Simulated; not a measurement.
# Lattice dynamics of (ZnS)1(ZnSe)3 [0001] superlattice, started as wurtzite, part 2 of 3

How does (ZnS)1(ZnSe)3 [0001] superlattice, started as wurtzite vibrate, and is this structure a minimum?

DFT LDA, scalar-relativistic, plane waves, PAW.

So far: The structure; Relaxation.

The structure was built from a prototype and need not be the compound's stable phase.

## (2) Relaxation (continued)

Electrostatic potential energy in the ac plane at fractional y = 0.667, with atoms of S and Se and Zn within 0.2 Å of it. With pseudopotentials it is smooth inside the atoms' cores, unlike the true potential.

Values in eV, 24 rows by 14 columns, each cell a mean:
```
  7   4  -8 -21 -27 -27 -22  -8   3   7   7   6   7   7
  8   9   7   4   0   0   3   7   8   8   7   5   5   7
 10  11  11  11  10  10  11  11  11  10   9   9   9   9
 11  11  12  12  12  12  12  12  11  11  11  10  10  11
 10  11  11  10  10  10  10  11  11  10   9   9   9   9
  8   8   6   1  -3  -3   0   6   8   8   8   7   7   8
  7   2 -10 -10  -6  -6 -10 -10   1   7   8   8   8   8
  7  -2 -12  -6   0   1  -5 -12  -3   7   9  10  10  10
  9   5  -5 -10 -10 -10 -11  -5   4   9  11  11  11  11
 11  10   7   4   2   2   4   7   9  11  11  12  12  12
 10   7   0  -9 -15 -15 -10   1   7  10  11  11  11  11
  8   1 -16 -28 -32 -32 -29 -16   0   8  10  10  10  10
  7   3 -13 -25 -30 -30 -26 -12   2   7   8   7   7   8
  8   8   5  -2  -6  -6  -2   5   8   8   7   5   5   7
 10  10  10  10  10  10  10  10  10  10   9   8   8   9
 11  11  12  12  12  12  12  12  11  11  11  10  10  11
 10  11  11  11  11  11  11  11  11  10  10   9   9  10
  9   9   7   3   0   0   3   7   9   9   8   7   7   8
  7   4 -10 -25 -29 -29 -26  -9   3   7   8   7   7   8
  8   2 -18 -30 -25 -25 -31 -18   1   8   9   9   9   9
 10   7  -1 -14 -21 -21 -15  -1   7  10  11  11  11  11
 11   9   7   4   1   1   4   7   9  11  11  12  12  11
  9   6  -4 -16 -22 -22 -17  -4   6   9  11  11  11  11
  7   1 -18 -30 -32 -32 -31 -17  -1   8   9  10  10   9
```
Columns run along a (3.9 Å; values clipped at the 3rd and 97th percentile), rows up along c (12.8 Å). Atoms in or near the plane, at fractional coordinates: S at (0.33, 0.19), Se at (0.33, 0.69), Zn at (0.33, 0.01), Zn at (0.33, 0.50).

In this step the volume went from 21.94 to 20.81 Å³/atom.

## (3) Tight relaxation

Phonons need a cell at rest on their own settings, so the relaxation is repeated with tight tolerances on forces and stress, using the mesh and the filling of the phonon run that follows.

Contents of input.yaml:

```yaml
crystal:
  lattice:
    - [3.8805681664, 0.0, 0.0]
    - [-1.9402840832, 3.3606706132, 0.0]
    - [0.0, 0.0, 12.7666278865]
  atoms:
    - { symbol: S, position: [0.3333333333, 0.6666666667, 0.188349537] }
    - { symbol: Se, position: [0.6666666667, 0.3333333333, 0.4318398512] }
    - { symbol: Se, position: [0.3333333333, 0.6666666667, 0.6867413989] }
    - { symbol: Se, position: [0.6666666667, 0.3333333333, 0.9415614409] }
    - { symbol: Zn, position: [0.3333333333, 0.6666666667, 0.0083820334] }
    - { symbol: Zn, position: [0.6666666667, 0.3333333333, 0.242288153] }
    - { symbol: Zn, position: [0.3333333333, 0.6666666667, 0.4979855654] }
    - { symbol: Zn, position: [0.6666666667, 0.3333333333, 0.7528520203] }
kpoints:
  mp_grid: { grid: [9, 9, 2] }
hamiltonian:
  xc: lda
scf:
  occupations: { method: fixed }
output:
  forces: true
  stress: true
  eigenvalues: true
relax:
  adjacent_minimum: "off"
  f_tol: 0.001
  max_steps: 60
  cell: { stress_tol: 0.01 }
```

Launch:

```bash
dft run input.yaml --threads 8 --pin off --max-ram 14336MiB --backend cpu --events-out ev --progress --plain --runs-dir out
```

Numbers of over 12 decimals in the logs are rounded to 6 here.

The log of the run:

```text
[...]
Crystal: 8 atoms, lattice volume = 166.494 Å³
Basis set: ecut = 420 eV, 3283 PW (Γ)
Bands: 62, of which v1, the nominal top of the filled ones, is band 51 counted from 1 (50 counted from 0)
Symmetry: 6 space group operations
[...]
k-points: 24 of 162 (time reversal used)
[...]
atoms:
    - { symbol: S, position: [0.333333, 0.666667, 0.188352] }
    - { symbol: Se, position: [0.666667, 0.333333, 0.431840] }
    - { symbol: Se, position: [0.333333, 0.666667, 0.686735] }
    - { symbol: Se, position: [0.666667, 0.333333, 0.941553] }
    - { symbol: Zn, position: [0.333333, 0.666667, 0.00838915] }
    - { symbol: Zn, position: [0.666667, 0.333333, 0.242292] }
    - { symbol: Zn, position: [0.333333, 0.666667, 0.497987] }
    - { symbol: Zn, position: [0.666667, 0.333333, 0.752851] }
[key lines of the parts left out:]
SCF converged after 5 iterations
Free energy (F): -30009.882775 eV
Fermi energy:    7.143755 eV
P = ⅓ Tr σ = -0.0005 GPa (-0.005 kbar)
```

It took 5.2 s on 8 threads of Intel Xeon 6975P-C (Granite Rapids), shared host; peak memory 0.89 GiB; 38 s of CPU time.

Little changed from the start: no atom moved by 0.005 Å and no cell edge by 0.1 %.

Numbers from this step:

* pressure: -5.05e-4 GPa

The largest force component left is 0.69 meV/Å and the pressure is -0.001 GPa, within the tolerances set. The cell now holds 20.81 Å³/atom.

## (4) Linear response at the zone centre

The zone centre is the only wavevector solved here; it holds the modes that light can see, as far as symmetry allows. The response to a homogeneous field gives the Born charges and the dielectric tensor, and its change with displacement the Raman tensors.

Contents of input.yaml:

```yaml
crystal:
  lattice:
    - [3.8805206066, 0.0, 0.0]
    - [-1.9402603033, 3.3606294252, 0.0]
    - [0.0, 0.0, 12.7667646843]
  atoms:
    - { symbol: S, position: [0.3333333333, 0.6666666667, 0.1883523312] }
    - { symbol: Se, position: [0.6666666667, 0.3333333333, 0.4318404075] }
    - { symbol: Se, position: [0.3333333333, 0.6666666667, 0.6867349509] }
    - { symbol: Se, position: [0.6666666667, 0.3333333333, 0.9415529962] }
    - { symbol: Zn, position: [0.3333333333, 0.6666666667, 0.0083891518] }
    - { symbol: Zn, position: [0.6666666667, 0.3333333333, 0.2422917072] }
    - { symbol: Zn, position: [0.3333333333, 0.6666666667, 0.4979874219] }
    - { symbol: Zn, position: [0.6666666667, 0.3333333333, 0.7528510335] }
kpoints:
  mp_grid: { grid: [9, 9, 2] }
hamiltonian:
  xc: lda
scf:
  occupations: { method: fixed }
output:
  eigenvalues: true
phonons:
  method: dfpt
  dielectric: true
  rigid_motions: translations
  raman: true
```

The log of the run:

```text
[...]
Crystal: 8 atoms, lattice volume = 166.491 Å³
Basis set: ecut = 420 eV, 3283 PW (Γ), exchange–correlation on 54×54×180 points (8 copies of the dense FFT grid, shifted against one another)
Bands: 62, of which v1, the nominal top of the filled ones, is band 51 counted from 1 (50 counted from 0)
Symmetry: 6 space group operations
k-points: 50 of 162 (irreducible under 2 space group operations, time reversal used)
[...]
SCF iter   1: F=—  HF=-30009.895913 eV  |F-HF|=—  |Δ(HF+E_count)|=         —  Δρ=5.80e-3  dr2=3.89e-2  ethr=1.77e-3  ⟨swp⟩=4.9  Hψ=10707  notcnv=0  defer=432
[...]
SCF iter  13: F=-30009.882774 eV  HF=-30009.882774 eV  |F-HF|=0.00e0  |Δ(HF+E_count)|=  5.09e-11  Δρ=6.69e-8  dr2=5.55e-12  ethr=1.00e-12  ⟨swp⟩=6.1  Hψ=15743  notcnv=0
SCF 1 converged in 13 iterations: F = -30009.882774 eV  dr2 = 5.55e-12
[...]
NSCF: frozen V_eff on 4 k-points
DFPT response loops at Γ: preconditioner auto → Resta (q_TF=auto, 2.514 Å⁻¹)  ε∞=6.6 (no band partly filled); β = 1.00, the filter's whole step (`scf.mixing.beta` (0.50) is not read by the response loops at its default; to damp them type it under 1.00, their step now; it binds the ground state too); Broyden in place of MSR1
── the response to a field inside a basis, on 12×12×4 k-points: an SCF that follows is theirs, and a resumed run solves both again ──
Bands: 52, of which v1, the nominal top of the filled ones, is band 51 counted from 1 (50 counted from 0)
k-points: 156
[...]
Eigensolver: Dense (156 Hₖ)
SCF iter   1: F=—  HF=-30009.601185 eV  |F-HF|=—  |Δ(HF+E_count)|=         —  Δρ=6.32e-4  dr2=2.52e-4  ethr=1.00e-1
[...]
SCF iter  11: F=-30009.601079 eV  HF=-30009.601079 eV  |F-HF|=7.28e-12  |Δ(HF+E_count)|=  7.28e-11  Δρ=5.43e-8  dr2=6.70e-12  ethr=1.00e-12
SCF 1 converged in 11 iterations: F = -30009.601079 eV  dr2 = 6.70e-12
[...]
WARN: field response: ε∞ stands inside a basis, on 12×12×4 points; the force constants stand on the 9×9×2 k-mesh, whose period is 9.05 times the interband length at k = (0.0000, 0.0000, 0.0000), direct gap 1.357 eV, under 14: take them and everything formed from them as unconverged, and compare with a denser kpoints.mp_grid
SCF converged after 13 iterations
Free energy (F): -30009.882774 eV
[...]
Internal energy: -30009.882774 eV  (E = F + TS)
E sigma→0 (E₀):  -30009.882774 eV
Fermi energy:    7.143755 eV
[...]
--- Band table (eV; the first three rows and the last of 50) ---
  k-point 0: bands = [... 47 lower, 6.7180, 6.9029, 7.1438, 7.1438, 8.5007, 9.4162, 9.9463, 10.1231, ... 7 higher]
  k-point 1: bands = [... 47 lower, 6.8689, 6.8689, 7.0723, 7.0723, 9.2737, 9.6564, 9.7631, 9.8029, ... 7 higher]
  k-point 2: bands = [... 47 lower, 6.2903, 6.5349, 6.7901, 7.0161, 9.2890, 10.0783, 10.5984, 10.7710, ... 7 higher]
  k-point 49: bands = [... 47 lower, 5.1121, 5.2829, 5.7142, 5.8811, 10.8438, 10.9030, 11.5583, 11.7481, ... 7 higher]
--- Phonons (Γ-DFPT): 16 representative perturbations + reference, on 50 of 162 k-points (Σ response iterations 65) ---
  k mesh reduced under 2 symmetry operations, with k and −k counted as one. Each operation leaves every solved perturbation unchanged. A smaller set is not considered because the run solves the response to a homogeneous field
  ASR residual: 8.600e-5 → 0.000e0 eV/Å²; symmetrization residual: 4.180e-5 eV/Å²
  ASR residual per site (eV/Å²): 5.53e-5 2.94e-5 3.54e-5 8.60e-5 8.15e-5 3.95e-5 1.84e-5 2.72e-5
  Γ frequencies (cm⁻¹): 0.00 0.00 0.00 44.18 44.18 46.56 46.56 59.35 59.35 119.60 128.38 184.30 219.15 221.75 221.75 223.29 223.29 225.49 225.49 233.41 245.52 265.14 265.14 323.91
  ε∞ (high-frequency dielectric tensor):
        6.986993     0.000000    -0.000000
        0.000000     6.986993    -0.000000
       -0.000000    -0.000000     7.097492
  ε⁰ (static dielectric tensor: ions relaxed, cell fixed):
        9.412582    -0.000000     0.000000
       -0.000000     9.412582    -0.000000
        0.000000    -0.000000     9.907556
  ε⁰ − ε∞ (ionic part):
        2.425589    -0.000000     0.000000
       -0.000000     2.425589    -0.000000
        0.000000    -0.000000     2.810064
  softest optical mode at Γ: 44.18 cm⁻¹; the repairs (sum rule, projections) moved no ω² at Γ by more than (3.00 cm⁻¹)²
  Born effective charges Z* (e; rows j = field, columns β = displacement):
    site 0:
        -1.99294    0.00000    0.00000
        -0.00000   -1.99294    0.00000
         0.00000    0.00000   -2.21284
    site 1:
        -1.83263    0.00000    0.00000
         0.00000   -1.83263   -0.00000
         0.00000   -0.00000   -1.94500
    site 2:
        -1.84190    0.00000   -0.00000
        -0.00000   -1.84190    0.00000
        -0.00000    0.00000   -1.91968
    site 3:
        -1.83470    0.00000    0.00000
         0.00000   -1.83470   -0.00000
         0.00000   -0.00000   -1.94579
    site 4:
         1.89107   -0.00000    0.00000
         0.00000    1.89107    0.00000
         0.00000    0.00000    1.97623
    site 5:
         1.91624    0.00000   -0.00000
         0.00000    1.91624   -0.00000
         0.00000   -0.00000    2.18185
    site 6:
         1.84385    0.00000   -0.00000
         0.00000    1.84385    0.00000
         0.00000    0.00000    1.92948
    site 7:
         1.85101    0.00000    0.00000
         0.00000    1.85101   -0.00000
         0.00000   -0.00000    1.93576
  Z* charge neutrality: 2.751e-2 e pre-enforcement
  solved inside a basis spanned on kpoints, on 12×12×4 k-points transformed towards the longest dipole: ε∞ is read to err by 4.9e-2, Z* by 2.8e-2 e (field_mesh: kpoints solves on kpoints); Z* is corrected for what the basis lacks
  Raman tensors (in the event stream and the table raman_tensors.tsv): an entry may err by 1.7e0 Å², one of the second-order susceptibility by 1.6e1 pm/V (basis, points and sum rule); their sum over the sites missed zero by 1.826e-2 Å² ahead of its enforcement
  optical modes at Γ without the LO–TO term, one row a degenerate level:
      ω (cm⁻¹)  modes    IR ((D/Å)²/amu)  static Raman (Å⁴/amu)  depolarisation
         44.18      2             0.0002                 0.0512           0.750
         46.56      2             0.0001                 0.0786           0.750
         59.35      2             0.0016                 0.0610           0.750
        119.60      1             0.0241                 4.7253           0.012
        128.38      1             0.0197                 0.1392           0.041
        184.30      1             0.0002                 6.6649           0.009
        219.15      1             6.8604                 1.3593           0.130
        221.75      2             1.2775                 0.0448           0.750
        223.29      2             0.0000                 0.0457           0.750
        225.49      2            11.6901                 0.3385           0.750
        233.41      1             2.2719                 0.8131           0.000
        245.52      1             0.0274                10.4553           0.008
        265.14      2             8.5909                 4.6027           0.750
        323.91      1             3.3017                 4.5893           0.274
  optical modes at Γ + LO–TO along q̂ = [1.0000, 0.0000, 0.0000]:
      ω (cm⁻¹)  modes    IR ((D/Å)²/amu)  static Raman (Å⁴/amu)  depolarisation
         44.18      1             0.0001                 0.0256           0.750
         44.18      1             0.0000                 0.0250           0.750
         46.56      1             0.0000                 0.0393           0.750
         46.56      1             0.0000                 0.0395           0.750
         59.35      1             0.0008                 0.0305           0.750
         59.35      1             0.0004                 0.0280           0.750
        119.60      1             0.0241                 4.7253           0.012
        128.38      1             0.0197                 0.1392           0.041
        184.30      1             0.0002                 6.6649           0.009
        219.15      1             6.8604                 1.3593           0.130
        221.75      1             0.6388                 0.0224           0.750
        222.06      1             0.0085                 0.0879           0.750
        223.29      1             0.0000                 0.0228           0.750
        223.29      1             0.0000                 0.0226           0.750
        225.49      1             5.8450                 0.1693           0.750
        233.41      1             2.2719                 0.8131           0.000
        240.76      1             1.9595                 1.0508           0.750
        245.52      1             0.0274                10.4553           0.008
        265.14      1             4.2955                 2.3013           0.750
        287.76      1             8.8117                 2.2498           0.750
        323.91      1             3.3017                 4.5893           0.274
  optical modes at Γ + LO–TO along q̂ = [0.0000, 1.0000, 0.0000]:
      ω (cm⁻¹)  modes    IR ((D/Å)²/amu)  static Raman (Å⁴/amu)  depolarisation
         44.18      1             0.0001                 0.0256           0.750
         44.18      1             0.0000                 0.0250           0.750
         46.56      1             0.0000                 0.0393           0.750
         46.56      1             0.0000                 0.0395           0.750
         59.35      1             0.0008                 0.0305           0.750
[...]
optical modes at Γ + LO–TO along q̂ = [0.0000, 0.0000, 1.0000]:
      ω (cm⁻¹)  modes    IR ((D/Å)²/amu)  static Raman (Å⁴/amu)  depolarisation
[...]
59.35      2             0.0016                 0.0610           0.750
        119.72      1             0.0100                 4.9975           0.022
        128.47      1             0.0082                 0.1531           0.206
        184.30      1             0.0000                 6.6793           0.009
        221.75      2             1.2775                 0.0448           0.750
        223.29      2             0.0000                 0.0457           0.750
        225.49      2            11.6901                 0.3385           0.750
        228.55      1             0.3655                 4.4362           0.212
        245.36      1             0.0733                11.3260           0.033
        254.55      1             6.2438                19.1631           0.741
        265.14      2             8.5909                 4.6027           0.750
        336.15      1             5.8047                11.1840           0.218
```

The job ended after 16 min (8 threads; peak memory 5.9 GiB).

This step gave:

```
sum-rule residual before enforcement                    : 8.60e-5 eV/Å²
miss of the charge sum rule                             : 0.02751 e
estimated error of the dielectric tensor                : 0.04945
estimated error of the Born charges                     : 0.02793 e
point group                                             : 3m
highest optical mode at the zone centre (no LO-TO term) : 323.9 cm⁻¹
lowest optical zone-centre mode                         : 44.18 cm⁻¹
mean high-frequency dielectric constant                 : 7.024
largest Born charge (third of the trace)                : -2.066 e
mean static dielectric constant                         : 9.578
top of the zone-centre spectrum with the field          : 336.1 cm⁻¹
```

Without the LO-TO term. Patterns of degenerate modes are one choice out of their space. The modes at Γ (shares of kinetic energy by element, %):

```
mode  frequency (cm⁻¹)  symmetry  S %  Se %  Zn %
   1               0.0  acoustic    6    45    49
   2               0.0  acoustic    6    45    49
   3               0.0  acoustic    6    45    49
   4              44.2         E    0    52    48
   5              44.2         E    0    52    48
   6              46.6         E    5    43    52
   7              46.6         E    5    43    52
   8              59.4         E   17    18    65
   9              59.4         E   17    18    65
  10             119.6        A1    0    50    49
  11             128.4        A1    9    30    61
  12             184.3        A1    4    16    80
  13             219.2        A1    0    55    45
  14             221.8         E    0    48    52
  15             221.8         E    0    48    52
  16             223.3         E    0    48    51
  17             223.3         E    0    48    51
  18             225.5         E    0    46    54
  19             225.5         E    0    46    54
  20             233.4        A1    2    53    45
  21             245.5        A1    0    49    50
  22             265.1         E   72     0    28
  23             265.1         E   72     0    28
  24             323.9        A1   78     2    20
```

Displacements in mode 4 (44.2 cm⁻¹), the largest set to 1:
```
S1   0.07  0.18  0.00
Se2 -0.36 -0.92  0.00
Se3 -0.06 -0.16  0.00
Se4  0.38  0.95  0.00
Zn5  0.39  1.00  0.00
Zn6  0.06  0.16  0.00
Zn7 -0.38 -0.97  0.00
Zn8 -0.05 -0.13  0.00
```

Displacements in mode 19 (225.5 cm⁻¹), the largest set to 1:
```
S1   0.00  0.04  0.00
Se2 -0.01 -0.75  0.00
Se3 -0.01 -0.85  0.00
Se4  0.00 -0.34  0.00
Zn5  0.00  0.40  0.00
Zn6  0.00  0.02  0.00
Zn7  0.01  0.90  0.00
Zn8  0.01  1.00  0.00
```

Optical modes at the zone centre, without and with the macroscopic field of the longitudinal modes; each column is sorted by frequency, so a row need not hold one and the same mode. Modes with and without the field, by row:

```
rank among optical modes  no field (cm⁻¹)  q along (1, 0, 0) (cm⁻¹)  q along (0, 0, 1) (cm⁻¹)
                       1             44.2                      44.2                      44.2
                       2             44.2                      44.2                      44.2
                       3             46.6                      46.6                      46.6
                       4             46.6                      46.6                      46.6
                       5             59.4                      59.4                      59.4
                       6             59.4                      59.4                      59.4
                       7            119.6                     119.6                     119.7
                       8            128.4                     128.4                     128.5
                       9            184.3                     184.3                     184.3
                      10            219.2                     219.2                     221.8
                      11            221.8                     221.8                     221.8
                      12            221.8                     222.1                     223.3
                      13            223.3                     223.3                     223.3
                      14            223.3                     223.3                     225.5
                      15            225.5                     225.5                     225.5
                      16            225.5                     233.4                     228.6
                      17            233.4                     240.8                     245.4
                      18            245.5                     245.5                     254.6
                      19            265.1                     265.1                     265.1
                      20            265.1                     287.8                     265.1
                      21            323.9                     323.9                     336.1
```

Born charge (rows field, columns displacement) (e), principal values of the symmetric part by kind of site:

```
atom  atoms with these values    low  middle   high   mean
  S1                        1  -2.21   -1.99  -1.99  -2.07
 Se2                        2  -1.95   -1.83  -1.83  -1.87
 Se3                        1  -1.92   -1.84  -1.84  -1.87
 Zn5                        1   1.89    1.89   1.98   1.92
 Zn6                        1   1.92    1.92   2.18   2.00
 Zn7                        2   1.84    1.84   1.93   1.87
```

In full for Zn6:

```
1.92 0.00 0.00
0.00 1.92 0.00
0.00 0.00 2.18
```

High-frequency dielectric tensor:

```
6.99 0.00 0.00
0.00 6.99 0.00
0.00 0.00 7.10
```

[end of part 2 of 3]

[Logs are printed without paths, hosts, clocks, repeated set-up lines and the standing remarks that a program may print on its own settings, such as how far it seeks lower states.]

[Hosts, paths, dates, database ids (printed as entryN), source tags and the programs' standing remarks are cut or masked in the printed files.]
